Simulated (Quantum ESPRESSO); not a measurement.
# 1T-BiTeBr, 1 layer: a series in biaxial strain, part 3 of 7

Wanted: a table for 1T-BiTeBr, 1 layer against biaxial strain, and what can be fitted to it.

Quantum ESPRESSO 7.5; plane-wave DFT, PBE, GBRV ultrasoft pseudopotentials.

So far. Step 2 (Variable-cell relaxation of the reference):  The last row is no step: it is a fresh SCF in the final cell with a new plane-wave basis, +0 meV from the row before. Step 3 (Relaxing the ions, -4 %): The relaxation lowers the energy by 15 meV an atom.

### Step 4. SCF with pw.x, -4 %

The self-consistent run of this member.

Contents of m0.scf.in:

```
&control
  prefix = 'm0.scf'
  outdir = './out'
  pseudo_dir = './pseudo'
  calculation = 'scf'
  tprnfor = .true.
  tefield = .true.
  dipfield = .true.
/
&system
  ibrav = 0
  nat = 3
  ntyp = 3
  ecutwfc = 40
  ecutrho = 200
  occupations = 'smearing'
  smearing = 'fd'
  degauss = 0.002
  edir = 3
  emaxpos = 0.97
  eopreg = 0.04
  eamp = 0.0
  nbnd = 18
/
&electrons
  conv_thr = 1e-09
  mixing_beta = 0.4
  electron_maxstep = 120
  mixing_mode = 'plain'
/
ATOMIC_SPECIES
  Br  79.9040  br_pbe_v1.4.uspp.F.UPF
  Bi  208.9804  bi_pbe_v1.uspp.F.UPF
  Te  127.6000  te_pbe_v1.uspp.F.UPF
CELL_PARAMETERS angstrom
  4.16974359360000 0.00000000000000 0.00000000000000
  -2.08487179680000 3.61110387936000 0.00000000000000
  0.00000000000000 0.00000000000000 18.11082310000000
ATOMIC_POSITIONS crystal
  Br  0.666666666700 0.333333333300 0.394206060800
  Bi  0.000000000000 0.000000000000 0.499836111600
  Te  0.333333333300 0.666666666700 0.600917426800
K_POINTS automatic
  12 12 1 0 0 0
```

The run is started by

```bash
$ OMP_NUM_THREADS=1 mpirun -n 4 pw.x -nk 4 -in m0.scf.in > m0.scf.out
```

The log of the run:

```text
[banner, memory and clock lines left out]
Program PWSCF v.7.5 starts
[citation notice left out]

[...]
bravais-lattice index     =            0
     lattice parameter (alat)  =       7.8797  a.u.
     unit-cell volume          =    1840.2809 (a.u.)^3
     number of atoms/cell      =            3
     number of atomic types    =            3
     number of electrons       =        28.00
     number of Kohn-Sham states=           18
     kinetic-energy cutoff     =      40.0000  Ry
     charge density cutoff     =     200.0000  Ry
     scf convergence threshold =      1.0E-09
     mixing beta               =       0.4000
     number of iterations used =            8  plain     mixing
     Exchange-correlation= SLA  PW   PBE  PBE
                           (   1   4   3   4   0   0   0)

[...]
PseudoPot. # 1 for Br read from file:
     ./pseudo/br_pbe_v1.4.uspp.F.UPF
     Pseudo is Ultrasoft + core correction, Zval =  7.0
     Generated by new atomic code, or converted to UPF format
     Using radial grid of  879 points,  6 beta functions with:
                l(1) =   0
                l(2) =   0
                l(3) =   1
                l(4) =   1
                l(5) =   2
                l(6) =   2
     Q(r) pseudized with  8 coefficients,  rinner =    1.100   1.100   1.100
                                                       1.100   1.100

     PseudoPot. # 2 for Bi read from file:
     ./pseudo/bi_pbe_v1.uspp.F.UPF
     Pseudo is Ultrasoft + core correction, Zval = 15.0
     Generated by new atomic code, or converted to UPF format
     Using radial grid of  899 points,  6 beta functions with:
                l(1) =   0
                l(2) =   0
                l(3) =   1
                l(4) =   1
                l(5) =   2
                l(6) =   2
     Q(r) pseudized with  6 coefficients,  rinner =    1.000   1.000   1.000
                                                       1.000   1.000

     PseudoPot. # 3 for Te read from file:
     ./pseudo/te_pbe_v1.uspp.F.UPF
     Pseudo is Ultrasoft + core correction, Zval =  6.0
     Generated by new atomic code, or converted to UPF format
     Using radial grid of  891 points,  5 beta functions with:
                l(1) =   0
                l(2) =   0
                l(3) =   1
                l(4) =   1
                l(5) =   2
     Q(r) pseudized with  6 coefficients,  rinner =    1.800   1.800   1.800
                                                       1.800   1.800

     atomic species   valence    mass     pseudopotential
     Br                7.00    79.90400     Br( 1.00)
     Bi               15.00   208.98040     Bi( 1.00)
     Te                6.00   127.60000     Te( 1.00)

     No symmetry found

[...]
number of k points=    74  Fermi-Dirac smearing, width (Ry)=  0.0020
[...]
Dense  grid:    87917 G-vectors     FFT dimensions: (  36,  36, 160)

     Smooth grid:    62837 G-vectors     FFT dimensions: (  32,  32, 144)

     Check: negative core charge=   -0.000003

     Initial potential from superposition of free atoms

     starting charge      26.9997, renormalised to      28.0000

     negative rho (up, down):  4.733E-02 0.000E+00

     Adding external electric field

     Computed dipole along edir(3) :
        Dipole                0.1692 Ry au,          0.4302 Debye
        Dipole field          0.0012 Ry au,

        Potential amp.       -0.0759 Ry
        Total length         32.8555 bohr

     Starting wfcs are   17 randomized atomic wfcs +    1 random wfcs

     per-process dynamical memory:    93.9 Mb

     Self-consistent Calculation

     iteration #  1     ecut=    40.00 Ry     beta= 0.40
     Davidson diagonalization with overlap
     ethr =  1.00E-02,  avg # of iterations =  5.9

     negative rho (up, down):  4.514E-02 0.000E+00

     Adding external electric field

     Computed dipole along edir(3) :
        Dipole               -0.4604 Ry au,         -1.1702 Debye
        Dipole field         -0.0031 Ry au,

        Potential amp.        0.2066 Ry
        Total length         32.8555 bohr

     total energy              =    -258.64625315 Ry
     estimated scf accuracy    <       0.35197684 Ry

     iteration #  2     ecut=    40.00 Ry     beta= 0.40
[...]
negative rho (up, down):  4.545E-02 0.000E+00

[...]
Dipole                0.3369 Ry au,          0.8563 Debye
[...]
total energy              =    -258.56632560 Ry
     estimated scf accuracy    <       1.29383622 Ry

     iteration #  3     ecut=    40.00 Ry     beta= 0.40
[...]
negative rho (up, down):  4.545E-02 0.000E+00

[...]
Dipole                0.0982 Ry au,          0.2496 Debye
[...]
total energy              =    -258.70716818 Ry
     estimated scf accuracy    <       0.17460176 Ry

     iteration #  4     ecut=    40.00 Ry     beta= 0.40
[...]
negative rho (up, down):  4.545E-02 0.000E+00

[...]
Dipole                0.1384 Ry au,          0.3518 Debye
[...]
total energy              =    -258.72264426 Ry
     estimated scf accuracy    <       0.00953073 Ry

     iteration #  5     ecut=    40.00 Ry     beta= 0.40
[...]
negative rho (up, down):  4.568E-02 0.000E+00

[...]
Dipole                0.1555 Ry au,          0.3954 Debye
[...]
total energy              =    -258.72369371 Ry
     estimated scf accuracy    <       0.00093629 Ry

     iteration #  6     ecut=    40.00 Ry     beta= 0.40
[...]
negative rho (up, down):  4.569E-02 0.000E+00

[...]
Dipole                0.1442 Ry au,          0.3665 Debye
[...]
total energy              =    -258.72384392 Ry
     estimated scf accuracy    <       0.00062561 Ry

[...]
iteration # 10     ecut=    40.00 Ry     beta= 0.40
[...]
negative rho (up, down):  4.570E-02 0.000E+00

[...]
Dipole                0.1445 Ry au,          0.3672 Debye
[...]
total energy              =    -258.72394795 Ry
     estimated scf accuracy    <       0.00000032 Ry

     iteration # 11     ecut=    40.00 Ry     beta= 0.40
[...]
negative rho (up, down):  4.570E-02 0.000E+00

[...]
Dipole                0.1444 Ry au,          0.3670 Debye
[...]
total energy              =    -258.72394799 Ry
     estimated scf accuracy    <       0.00000007 Ry

     iteration # 12     ecut=    40.00 Ry     beta= 0.40
[...]
negative rho (up, down):  4.570E-02 0.000E+00

[...]
Dipole                0.1444 Ry au,          0.3671 Debye
[...]
total energy              =    -258.72394800 Ry
     estimated scf accuracy    <          8.3E-09 Ry

     iteration # 13     ecut=    40.00 Ry     beta= 0.40
[...]
negative rho (up, down):  4.570E-02 0.000E+00

[...]
Dipole                0.1444 Ry au,          0.3670 Debye
[...]
End of self-consistent calculation

          k = 0.0000 0.0000 0.0000 (  7803 PWs)   bands (ev):

   -24.1793 -24.1793 -24.1582 -24.1514 -24.1514 -15.9599 -13.6093  -9.9220
    -3.7309  -3.1566  -3.1566  -2.2162  -1.7744  -1.7744   0.2088   0.9785
     0.9785   3.2696

          k = 0.0000 0.0962 0.0000 (  7805 PWs)   bands (ev):

   -24.1797 -24.1777 -24.1573 -24.1525 -24.1516 -15.9326 -13.5580  -9.9501
    -3.7632  -3.4212  -3.2235  -2.4581  -1.8558  -1.7982   0.5403   0.9545
     1.0891   3.3718

[...]
the Fermi energy is    -0.7472 ev

!    total energy              =    -258.72394799 Ry
     estimated scf accuracy    <          2.2E-10 Ry
     smearing contrib. (-TS)   =      -0.00000000 Ry
     internal energy E=F+TS    =    -258.72394799 Ry

     The total energy is F=E-TS. E is the sum of the following terms:
     one-electron contribution =    -623.08259490 Ry
     hartree contribution      =     317.82780484 Ry
     xc contribution           =    -105.16441027 Ry
     ewald contribution        =     151.69510997 Ry
     electric field correction =       0.00014236 Ry

     convergence has been achieved in  13 iterations

     negative rho (up, down):  4.570E-02 0.000E+00

     Forces acting on atoms (cartesian axes, Ry/au):

     atom    1 type  1   force =    -0.00000002   -0.00000003    0.00076887
     atom    2 type  2   force =    -0.00000002    0.00000004   -0.00072281
     atom    3 type  3   force =     0.00000004   -0.00000001   -0.00004606

     Total force =     0.001056     Total SCF correction =     0.000036

[...]
```

Elapsed: 59 s, on 4 MPI ranks of Arm Neoverse V1, shared host; peak memory 0.65 GiB; 3.9 min of CPU time.

Read from the output:

* free energy: -3520.1186 eV
* Fermi energy: -0.7472 eV
* dipole along the normal: 0.07641 e·Å
* valence top, on the run's zero: -1.740 eV
* conduction bottom, on the run's zero: 0.2088 eV
* gap by band count: 1.949 eV

### Step 5. Potential by pp.x, -4 %

plot_num = 11 writes the bare and Hartree potential, from which vacuum levels or, in a crystal, the mean potential are read.

Contents of m0.pot.in:

```
&inputpp
  prefix = 'm0.scf'
  outdir = './out'
  filplot = 'm0.pot.dat'
  plot_num = 11
/
```

The run is started by

```bash
$ OMP_NUM_THREADS=1 mpirun -n 4 pp.x -in m0.pot.in > m0.pot.out
```

The log of the run:

```text
[banner, memory and clock lines left out]
Program POST-PROC v.7.5 starts

          URL

     ./out/m0.scf.save/

     IMPORTANT: XC functional enforced from input :
     Exchange-correlation= PBE
                           (   1   4   3   4   0   0   0)
     Any further DFT definition will be discarded
     Please, verify this is what you really want

     Check: negative core charge=   -0.000003

     negative rho (up, down):  4.570E-02 0.000E+00

     Adding external electric field

     Computed dipole along edir(3) :
        Dipole                0.1444 Ry au,          0.3670 Debye
        Dipole field          0.0010 Ry au,

        Potential amp.       -0.0648 Ry
        Total length         32.8555 bohr

     Calling punch_plot, plot_num =  11

     Adding external electric field

     Computed dipole along edir(3) :
        Dipole                0.1444 Ry au,          0.3670 Debye
        Dipole field          0.0010 Ry au,

        Potential amp.       -0.0648 Ry
        Total length         32.8555 bohr

     Writing data to file  m0.pot.dat
     Message from routine chdens:
     namelist plot not found or invalid, exiting
```

The job ended after 1.2 s (4 MPI ranks; peak memory 0.11 GiB; 4.5 s of CPU time).

This step gave:

* slope of the potential above: 1.46e-4 eV/Å
* upper vacuum line continued to the top atoms, over the valence top: 5.533 eV
* slope of the potential below: -4.00e-5 eV/Å
* lower vacuum line continued to the bottom atoms, over the valence top: 6.452 eV
* vacuum level at the upper face over the valence top of the mesh: 5.534 eV
* vacuum level at the lower face over the valence top of the mesh: 6.452 eV

Electrostatic potential energy of an electron, with the sawtooth; zero at the highest filled level of the SCF mesh. The potential energy, planar mean by z:

z (Å), potential energy, planar mean (eV) and a bar from the least value:
```
      0.0        6.2 ###################
      0.5        6.5 ###################
      1.0        6.5 ###################
      1.5        6.5 ###################
      2.0        6.5 ###################
      2.5        6.5 ###################
      3.0        6.5 ###################
      3.5        6.5 ###################
      4.0        6.5 ###################
      4.5        6.4 ###################
      5.0        6.4 ###################
      5.5        6.2 ###################
      6.0        5.5 ##################
      6.5        2.0 ###############
      7.0        7.4 ####################
      7.5        2.6 ###############
      8.0        0.1 #############
      8.5       -5.7 #######
      9.0      -12.4 
      9.5       -8.2 ####
     10.0       -1.3 ###########
     10.5       11.5 ########################
     11.0       17.0 ##############################
     11.5        6.7 ###################
     12.0        3.5 ################
     12.5        5.0 ##################
     13.0        5.4 ##################
     13.5        5.5 ##################
     14.0        5.5 ##################
     14.5        5.5 ##################
     15.0        5.5 ##################
     15.5        5.5 ##################
     16.0        5.5 ##################
     16.5        5.5 ##################
     17.0        5.5 ##################
     17.5        5.5 ##################
```

[end of part 3 of 7]

[Logs are printed without paths, hosts, clocks, repeated set-up lines and the standing remarks that a program may print on its own settings, such as how far it seeks lower states.]

[Hosts, paths, dates, database ids (printed as entryN), source tags and the programs' standing remarks are cut or masked in the printed files.]

[Maps of the electrostatic potential energy from the unnamed code leave out the sawtooth potential of an applied field or a dipole correction, so their vacuum need not be flat; planar profiles and work functions include it.]
